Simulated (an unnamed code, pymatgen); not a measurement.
# Powder patterns of WBrF with pymatgen

Wanted: positions, intensities and indices of the lines of WBrF. A made-up structure: cell and coordinates come from a PBE relaxation of a made-up starting structure.

Library: pymatgen 2026.9.24; kinematic powder neutron diffraction, constant wavelength, bound coherent scattering lengths of natural elements, Lorentz factor 1/(sin² θ cos θ), nuclear scattering alone.

## Run 1: neutrons of λ = 1.909 Å

Contents of run.py:

```python
from pymatgen.analysis.diffraction.neutron import NDCalculator
from pymatgen.core import Lattice, Structure

s = Structure.from_spacegroup(
    "P4/nmm", Lattice.tetragonal(3.21981, 10.0401),
    ["W", "Br", "F"],
    [[0.5, 0, 0.82998],
     [0.5, 0, 0.31137],
     [0, 0, 0]], tol=1e-3)
print(s.composition.formula, "|", len(s), "sites | density %.3f g/cm^3" % s.density)
calc = NDCalculator(wavelength=1.909)
pat = calc.get_pattern(s, two_theta_range=(5, 90))
from math import pi
print("  2theta        Q        d        I  hkl")
for tt, d, i, hkls in zip(pat.x, pat.d_hkls, pat.y, pat.hkls):
    if i >= 1:
        print(f"{tt:8.3f} {2 * pi / d:8.4f} {d:8.4f} {i:8.2f}  " + " ".join("(" + " ".join(map(str, h["hkl"])) + ")x%d" % h["multiplicity"] for h in hkls))
```

```console
$ python run.py
```

```text
W2 Br2 F2 | 6 sites | density 9.021 g/cm^3
  2theta        Q        d        I  hkl
  10.911   0.6258  10.0401    89.68  (0 0 1)x2
  21.922   1.2516   5.0201     2.56  (0 0 2)x2
  33.142   1.8774   3.3467    17.26  (0 0 3)x2
  36.277   2.0493   3.0660     4.91  (1 0 1)x8
  41.242   2.3183   2.7102    73.42  (1 0 2)x8
  44.701   2.5032   2.5100     2.91  (0 0 4)x2
  48.581   2.7079   2.3203     4.16  (1 0 3)x8
  49.573   2.7597   2.2767    12.31  (1 1 0)x4
  50.920   2.8298   2.2204    22.52  (1 1 1)x8
  54.818   3.0303   2.0735   100.00  (1 1 2)x8
  57.655   3.1740   1.9796    67.08  (1 0 4)x8
  60.936   3.3378   1.8824     9.03  (1 1 3)x8
  68.140   3.6877   1.7038     1.01  (1 0 5)x8
  68.945   3.7259   1.6864    23.41  (1 1 4)x8
  69.558   3.7549   1.6734    23.18  (0 0 6)x2
  72.725   3.9028   1.6099    57.73  (2 0 0)x4
  73.807   3.9527   1.5896    11.19  (2 0 1)x8
  77.018   4.0986   1.5330     1.20  (2 0 2)x8
  78.663   4.1722   1.5060    29.47  (1 1 5)x8
  80.009   4.2317   1.4848    10.88  (1 0 6)x8
  82.283   4.3309   1.4508    16.51  (2 0 3)x8
  83.439   4.3807   1.4343     8.84  (0 0 7)x2
  84.081   4.4081   1.4254     2.72  (2 1 1)x16
  87.198   4.5395   1.3841    49.50  (2 1 2)x16
  89.557   4.6366   1.3551     4.43  (2 0 4)x8
```

Run time: 1.2 s on 4 threads of Intel(R) Xeon(R) Platinum 8375C CPU @ 2.90GHz (Ice Lake), with other jobs on the host, peak memory 0.16 GiB.

25 lines are printed; the strongest is 112 at 54.82° (d = 2.074 Å).

**Reading.** The cell of run 1 is tetragonal, P4/nmm. In the true structure no condition holds for general hkl: the lattice is primitive. Further conditions: hk0: h+k=2n (conditions on zones mark glide planes, those on rows screw axes). Absences alone leave P4/n and P4/nmm; intensities must choose among them.

[Logs are printed without paths, hosts, clocks, repeated set-up lines and the standing remarks that a program may print on its own settings, such as how far it seeks lower states.]

[A formula made up here can match a known compound.]
